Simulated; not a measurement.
# Structural relaxation of a frame of liquid Al2O3 from 3000 K (130 atoms), part 3 of 4

Wanted: the relaxed structure of a frame of liquid Al2O3 from 3000 K (130 atoms) and its electronic structure.

Kohn-Sham DFT, PBE, PAW (set soft_2), plane waves.

The cell: 52 Al and 78 O. The starting topology of bonds comes from the classical model. Sampling is at Γ alone, for a cell whose shortest periodic width is 12 Å.

So far, density (g/cm³): step 4 (structure statistics after relaxation) 2.78.

### Step 5. Single point at the relaxed geometry

One more single point at the end of the walk gives the fuller output and checks the residual forces.

Input file input.yaml:

```yaml
crystal:
  lattice:
    - [11.6556, 0.0, 0.0]
    - [0.0, 11.6556, 0.0]
    - [0.0, 0.0, 11.6556]
  atoms:
    - { symbol: Al, position: [0.54767, 0.1953, 0.91663] }
    - { symbol: Al, position: [0.87913, 0.49397, 0.82514] }
    - { symbol: Al, position: [0.40472, 0.08235, 0.12284] }
    - { symbol: Al, position: [0.97563, 0.71446, 0.71486] }
    - { symbol: Al, position: [0.44633, 0.16104, 0.65565] }
    - { symbol: Al, position: [0.01127, 0.45037, 0.60786] }
    - { symbol: Al, position: [0.68331, 0.9688, 0.89107] }
    - { symbol: Al, position: [0.46637, 0.08868, 0.38661] }
    - { symbol: Al, position: [0.33606, 0.76638, 0.15528] }
    - { symbol: Al, position: [0.58509, 0.66958, 0.7876] }
    - { symbol: Al, position: [0.31656, 0.46019, 0.2336] }
    - { symbol: Al, position: [0.67854, 0.29805, 0.75562] }
    - { symbol: Al, position: [0.73723, 0.1923, 0.08072] }
    - { symbol: Al, position: [0.1241, 0.40744, 0.86142] }
    - { symbol: Al, position: [0.68033, 0.39576, 0.03108] }
    - { symbol: Al, position: [0.05278, 0.6735, 0.46276] }
    - { symbol: Al, position: [0.8713, 0.26286, 0.45757] }
    - { symbol: Al, position: [0.29965, 0.37923, 0.44589] }
    - { symbol: Al, position: [0.18531, 0.11052, 0.43522] }
    - { symbol: Al, position: [0.18479, 0.2514, 0.08175] }
    - { symbol: Al, position: [0.67461, 0.50907, 0.64879] }
    - { symbol: Al, position: [0.16135, 0.52643, 0.05834] }
    - { symbol: Al, position: [0.93588, 0.57924, 0.07493] }
    - { symbol: Al, position: [0.18495, 0.2612, 0.6496] }
    - { symbol: Al, position: [0.24939, 0.73746, 0.64128] }
    - { symbol: Al, position: [0.31396, 0.95913, 0.56384] }
    - { symbol: Al, position: [0.97735, 0.12895, 0.22802] }
    - { symbol: Al, position: [0.81941, 0.7492, 0.95048] }
    - { symbol: Al, position: [0.0672, 0.02624, 0.68229] }
    - { symbol: Al, position: [0.50805, 0.85523, 0.26107] }
    - { symbol: Al, position: [0.57225, 0.64059, 0.4501] }
    - { symbol: Al, position: [0.90787, 0.02819, 0.02116] }
    [... 92 atom lines left out ...]
    - { symbol: O, position: [0.93489, 0.15117, 0.92911] }
    - { symbol: O, position: [0.95557, 0.35708, 0.83822] }
    - { symbol: O, position: [0.39075, 0.75688, 0.30673] }
    - { symbol: O, position: [0.09354, 0.9636, 0.81462] }
    - { symbol: O, position: [0.43896, 0.00667, 0.64718] }
    - { symbol: O, position: [0.06858, 0.65788, 0.06235] }
kpoints:
  mp_grid: { grid: [1, 1, 1] }
hamiltonian:
  xc: pbe
scf:
  occupations: { method: fermi_dirac, width: 0.05 }
output:
  forces: true
  stress: true
  populations: true
  dos:
    method: { smearing: { sigma: 0.08 } }
    de: 0.1
    projected: { site_lists: { Al: [Al], O: [O] } }
  eigenvalues: true
  write_density: true
  write_potential: true
  volumetric_format: npy
```

The run is started by

```sh
$ dft run input.yaml --threads 4 --pin off --max-ram 8192MiB --backend cpu --events-out ev --progress --plain --runs-dir out
```

Numbers of over 12 decimals in the logs are rounded to 6 here.

Log:

```text
[...]
Crystal: 130 atoms, lattice volume = 1583.448 Å³
Basis set: ecut = 420 eV, 31103 PW (Γ), exchange–correlation on 160×160×160 points (8 copies of the dense FFT grid, shifted against one another)
Bands: 442, of which v1, the nominal top of the filled ones, is band 312 counted from 1 (311 counted from 0)
Symmetry: 1 space group operations
[...]
k-points: 1
[...]
SCF iter   1: F=—  HF=-72380.053206 eV  |F-HF|=—  |Δ(HF+E_count)|=         —  Δρ=2.43e-3  dr2=1.19e-1  ethr=1.77e-3  ⟨swp⟩=6.0  Hψ=1981  notcnv=0  defer=55
[...]
SCF iter   9: F=-72380.053900 eV  HF=-72380.053900 eV  |F-HF|=3.92e-8  |Δ(HF+E_count)|=   1.52e-7  Δρ=1.42e-6  dr2=3.98e-8  ethr=1.60e-11  ⟨swp⟩=19.0  Hψ=3867  notcnv=0
SCF 1 converged in 9 iterations: F = -72380.053900 eV  dr2 = 3.98e-8
[...]
SCF converged after 9 iterations
Free energy (F): -72380.053900 eV
[...]
Internal energy: -72380.053900 eV  (E = F + TS)
E sigma→0 (E₀):  -72380.053900 eV
Fermi energy:    5.798299 eV
[...]
--- Forces (eV/Å), atoms counted from 1 ---
  atom   1  Al     0.00124759    -0.00996417    -0.00398012
  atom   2  Al     0.00424288     0.00246010    -0.00474121
  atom   3  Al    -0.00353496    -0.02341863     0.00458749
  atom   4  Al    -0.00103201     0.00590232     0.00213863
  atom   5  Al    -0.00279764    -0.01118243     0.00295770
  atom   6  Al     0.00430050    -0.00475428     0.00350668
  atom   7  Al    -0.00734778     0.00384473    -0.01509150
  atom   8  Al    -0.00778670    -0.01824311     0.00340858
  atom   9  Al    -0.00618944    -0.00684298     0.00500770
  atom  10  Al     0.00475109    -0.01208461    -0.00959821
  atom  11  Al    -0.00004207     0.01908766     0.00555403
  atom  12  Al     0.00561490     0.00084081    -0.00402923
  atom  13  Al    -0.00665741    -0.00664782     0.00762262
  atom  14  Al    -0.00062973     0.00962422    -0.01181225
[...]
atom 129  O      0.00932383     0.01060948    -0.00187791
  atom 130  O      0.00593297    -0.00036202     0.00158089
  max |Σ_I F_I| component: 7.00e-5 eV/Å
--- Stress (GPa, compression-positive) ---
        1.041676      -0.243167      -1.037196
       -0.243173      -4.294021       0.833303
       -1.037192       0.833295      -2.758572
  P = ⅓ Tr σ = -2.0036 GPa (-20.036 kbar)
--- Band table (eV) ---
[...]
--- Löwdin populations: 130 sites ---
  site symbol       q [e]
     0     Al      1.6366
     1     Al      1.6466
     2     Al      1.6441
[...]
129      O      6.8423
  spilling = 0.008569 (of n_electrons = 624.000000)
```

Elapsed: 18 s, on 4 threads of Intel Xeon Platinum 8488C (Sapphire Rapids), shared host; peak memory 2.2 GiB.

Read from the output:

* free energy: -72380.0539 eV
* free energy per atom: -556.7696 eV/atom
* SCF cycles: 9
* pressure: -2.004 GPa
* r.m.s. force component: 0.00693 eV/Å
* longest force: 0.03024 eV/Å
* Fermi energy: 5.798 eV
* gap (highest filled to lowest empty level): 2.865 eV
* spilling of the projection: 0.008569

Löwdin charges by element and coordination (they lack the spilled electrons, 0.041 e an atom on average):

```tsv
element	coordination	atoms	mean charge (e)	spread	least	most
Al	all	52	1.36	0.025	1.29	1.42
Al	4	32	1.37	0.0199	1.33	1.42
Al	5	19	1.34	0.0166	1.29	1.37
Al	6	1	1.30	0	1.30	1.30
O	all	78	-0.836	0.0178	-0.882	-0.790
O	2	11	-0.86	0.0114	-0.882	-0.837
O	3	61	-0.834	0.0128	-0.858	-0.801
O	4	6	-0.804	0.011	-0.823	-0.790
```

Density of states as counts of states in windows of 1 eV (from the Fermi level), total and the larger projections:

```tsv
from (eV)	to (eV)	total	O p	Al p	Al s
-14	-9	0.0	0.0	0.0	0.0
-9	-8	18.5	13.8	1.2	3.1
-8	-7	45.6	34.3	3.7	6.4
-7	-6	59.0	45.8	7.5	3.8
-6	-5	77.9	64.4	9.4	2.1
-5	-4	87.9	77.7	7.3	1.0
-4	-3	92.7	86.7	3.6	0.4
-3	-2	69.8	66.6	1.8	0.2
-2	-1	16.5	15.7	0.4	0.0
-1	1	0.0	0.0	0.0	0.0
1	2	2.0	0.0	0.2	1.2
2	3	2.4	0.4	0.9	0.6
3	4	13.8	2.0	5.4	3.3
4	5	24.8	3.7	11.3	4.7
```

The curve was stored every 0.100 eV, coarse against its broadening of 0.08 eV, so these counts are rough.

Between -21 and -14 eV lie 156 more states.

The levels nearest the highest filled one (over half full), pooled over k-points and spins:

```tsv
level less the highest filled one (eV)	occupation
-0.46	2
-0.333	2
-0.314	2
-0.280	2
-0.248	2
0	2
2.86	0
4.14	0
4.46	0
4.64	0
4.76	0
4.82	0
```

Valence density in the bc plane at fractional x = 0.313, with atoms of Al and O within 0.2 Å of it. It is the smooth field of the valence electrons, not physical close to the nuclei.

Values in e/Å³, 13 rows by 16 columns, each cell a mean:
```
0.0 0.0 0.0 0.0 0.0 0.0 0.0 0.1 0.2 0.1 0.1 0.6 1.3 0.3 0.0 0.0
0.0 0.0 0.0 0.0 0.0 0.0 0.0 0.1 0.2 0.2 0.1 0.3 0.5 0.2 0.1 0.0
0.0 0.0 0.1 0.2 0.0 0.0 0.0 0.0 0.1 0.5 0.6 0.2 0.2 1.0 1.1 0.1
0.0 0.1 1.7 3.7 0.5 0.0 0.0 0.0 0.2 3.1 4.0 0.5 0.3 3.2 3.3 0.3
0.1 0.1 1.1 2.4 0.4 0.2 0.5 0.3 0.2 0.7 0.9 0.2 0.2 0.4 0.4 0.1
0.1 0.1 0.1 0.1 0.1 0.4 1.8 0.7 0.1 0.1 0.1 0.2 1.6 2.4 0.4 0.1
1.4 0.9 0.1 0.1 0.1 0.2 0.4 0.2 0.1 0.1 0.1 0.2 2.1 3.3 0.5 0.2
3.5 2.5 0.2 0.0 0.1 0.2 0.2 0.6 1.7 0.6 0.1 0.1 0.2 0.2 0.1 0.3
0.3 0.2 0.0 0.0 0.5 1.4 0.5 0.8 2.3 0.6 0.1 0.3 0.3 0.1 0.0 0.1
0.0 0.0 0.0 0.0 0.3 0.7 0.3 0.1 0.2 0.2 0.1 0.2 0.3 0.1 0.0 0.0
0.1 0.4 0.3 0.1 0.0 0.1 0.2 0.1 0.2 0.7 0.9 0.3 0.1 0.2 0.1 0.1
0.2 0.8 0.6 0.1 0.0 0.1 0.2 0.1 0.1 0.3 0.5 0.2 0.1 0.1 0.1 0.1
0.0 0.1 0.1 0.1 0.0 0.0 0.0 0.0 0.0 0.0 0.1 0.1 0.2 0.1 0.0 0.0
```
Columns run along b (11.7 Å), rows up along c (11.7 Å). Atoms in or near the plane, at fractional coordinates: Al at (0.46, 0.23), Al at (0.38, 0.45), Al at (0.96, 0.56), Al at (0.64, 0.87), Al at (0.68, 0.43), O at (0.87, 0.74), O at (0.62, 0.72), O at (0.20, 0.69), O at (0.82, 0.52), O at (0.05, 0.43).

Electrostatic potential energy in the bc plane at fractional x = 0.313, with atoms of Al and O within 0.2 Å of it. With pseudopotentials it is smooth inside the atoms' cores, unlike the true potential.

Ten even steps from '0' (-27 eV) to '9' (11 eV), each cell a mean:
```
999999999999999999887778767999999
999999999999999999864446646999999
999999999999999998645654788999999
999999999999999998745644789999999
999999999999999999865456889877899
999999889999999999852268888300489
999992016999999999810037787200389
899981004999999988841156557755788
688997558999989987787765446887655
368999999999635888888876566775455
458899999998635898888887751025466
468899999875556899987666730016444
412689999854554689985444564478877
100389999754654677774575468999998
623789999875445620275444479999999
999999999854677731387656789999999
999999999844675556899888889999999
999999999988745644789998888899999
888999999998745654788887545689999
888889999999864445886674454478998
876568888899987778886674454478998
887678888899999999999886444689999
988899988899999999999998777899999
999999999999999999998899999999999
```
Columns run along b (11.7 Å; values clipped at the 3rd and 97th percentile), rows up along c (11.7 Å). Atoms in or near the plane, at fractional coordinates: Al at (0.46, 0.23), Al at (0.38, 0.45), Al at (0.96, 0.56), Al at (0.64, 0.87), Al at (0.68, 0.43), O at (0.87, 0.74), O at (0.62, 0.72), O at (0.20, 0.69), O at (0.82, 0.52), O at (0.05, 0.43).

Mean Löwdin charges: Al +1.36, O -0.84 e (they miss 0.86 % of the electrons, so they add up to more than the cell's charge). The largest share in the top eV of filled states is O p (97 % of the projected weight), and in the lowest eV of empty states Al s (62 % of the projected weight).

Local excerpt of 9 atoms (numbers count through the whole input) about O92, which has 4 bonded neighbours where the commonest count for O is 3; x, y, z are measured from there.

```tsv
atom	x	y	z	distance (Å)	bonds	Löwdin charge (e)
O92	0.00	0.00	0.00	0.00	4	-0.80
Al45	1.74	-0.52	-0.37	1.85	4	1.41
Al51	-0.70	-0.58	-1.63	1.87	5	1.37
Al48	0.40	1.52	1.12	1.93	5	1.34
Al43	-0.87	-1.33	1.16	1.97	5	1.35
O117	-1.39	-1.85	-0.57	2.39	3	-0.85
O84	-0.47	0.31	2.33	2.40	3	-0.81
O60	2.17	0.80	0.81	2.45	3	-0.82
O72	1.11	-0.93	-2.03	2.49	3	-0.82
```

The column of bonds counts only the pairs O-Al within 2.49 Å; other neighbours, such as metal atoms beside each other in a compound, aren't counted, and periodic images can show an atom twice.

(Continued in part 4 of 4.)

[Logs are printed without paths, hosts, clocks, repeated set-up lines and the standing remarks that a program may print on its own settings, such as how far it seeks lower states.]

[Hosts, paths, dates, database ids (printed as entryN), source tags and the programs' standing remarks are cut or masked in the printed files.]
